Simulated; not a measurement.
# Gate voltage at the highest density: 1T-PdTe2 monolayer

A layer charged from two gates alike needs a voltage that grows with the carrier density; the slope is e over the total capacitance.

Set-up. Plane waves with PAW datasets (the program's set soft_2), PBE-D3(BJ); isolated slab, charged sheets 5 Å from the outer atoms behind model barriers, atoms held, Fermi-Dirac smearing of 0.02585 eV. The voltage is that of the gates (their mean) against the layer's Fermi level, from the uncharged case, which has a gap of 0.13 eV.

```
  run  added electrons (10¹³ per cm²)  gate voltage (V)
run 1                            1.00              0.37
run 2                            3.00              1.05
run 3                            6.00              2.02
run 4                           10.00                 ?
```

Q: Estimate the withheld value from the rows shown.

A least-squares line through the 3 rows shown has slope 0.3295 and intercept 0.0483; no row lies more than 0.01 V off it. The capacitance is 1.602/0.3295 = 4.86 µF/cm², against 3.54 µF/cm² for plates 5 Å apart in vacuum on both sides; it is the larger, as where the added charge has its centre outside the outer atoms (not examined here). At 10.00 it gives 0.3295 × 10.00 + 0.0483 = 3.34 V, beyond the rows fitted. Rounding and scatter of the rows alone allow about ±0.035 V there.

The run itself gives 3.30 V: a miss of −0.04 V, or 1.2 % of the value. The capacitance rises a little towards the highest density.

**Limits.** The gates are model sheets, not atoms, and low densities sample few k-points. Spin-orbit coupling is left out, which changes the bands of elements this heavy.

Wall times in the study that this comes from, which may hold more runs than are used here (PBE-D3(BJ), Te2Pd, 3 atoms, cutoff 420 eV), all on 4 threads of Arm Neoverse V1, shared host:

| run | charge | k-mesh | wall time |
| --- | --- | --- | --- |
| cell relaxation | 0 | 12×12×1 | 35 s |
| SCF, bands and DOS | 0 | 42×42×1 | 1.7 min |
| SCF and bands | -0.013594 | 42×42×1 | 2.1 min |
| SCF and bands | -0.040784 | 42×42×1 | 1.8 min |
| SCF and bands | -0.081566 | 42×42×1 | 1.8 min |
| SCF and bands | -0.135944 | 42×42×1 | 1.8 min |
| SCF and bands | +0.013594 | 42×42×1 | 1.8 min |
| SCF and bands | +0.040784 | 42×42×1 | 1.8 min |
| SCF, bands and DOS | +0.081566 | 42×42×1 | 1.8 min |
| SCF, bands and DOS | +0.135944 | 42×42×1 | 1.9 min |

[Logs are printed without paths, hosts, clocks, repeated set-up lines and the standing remarks that a program may print on its own settings, such as how far it seeks lower states.]
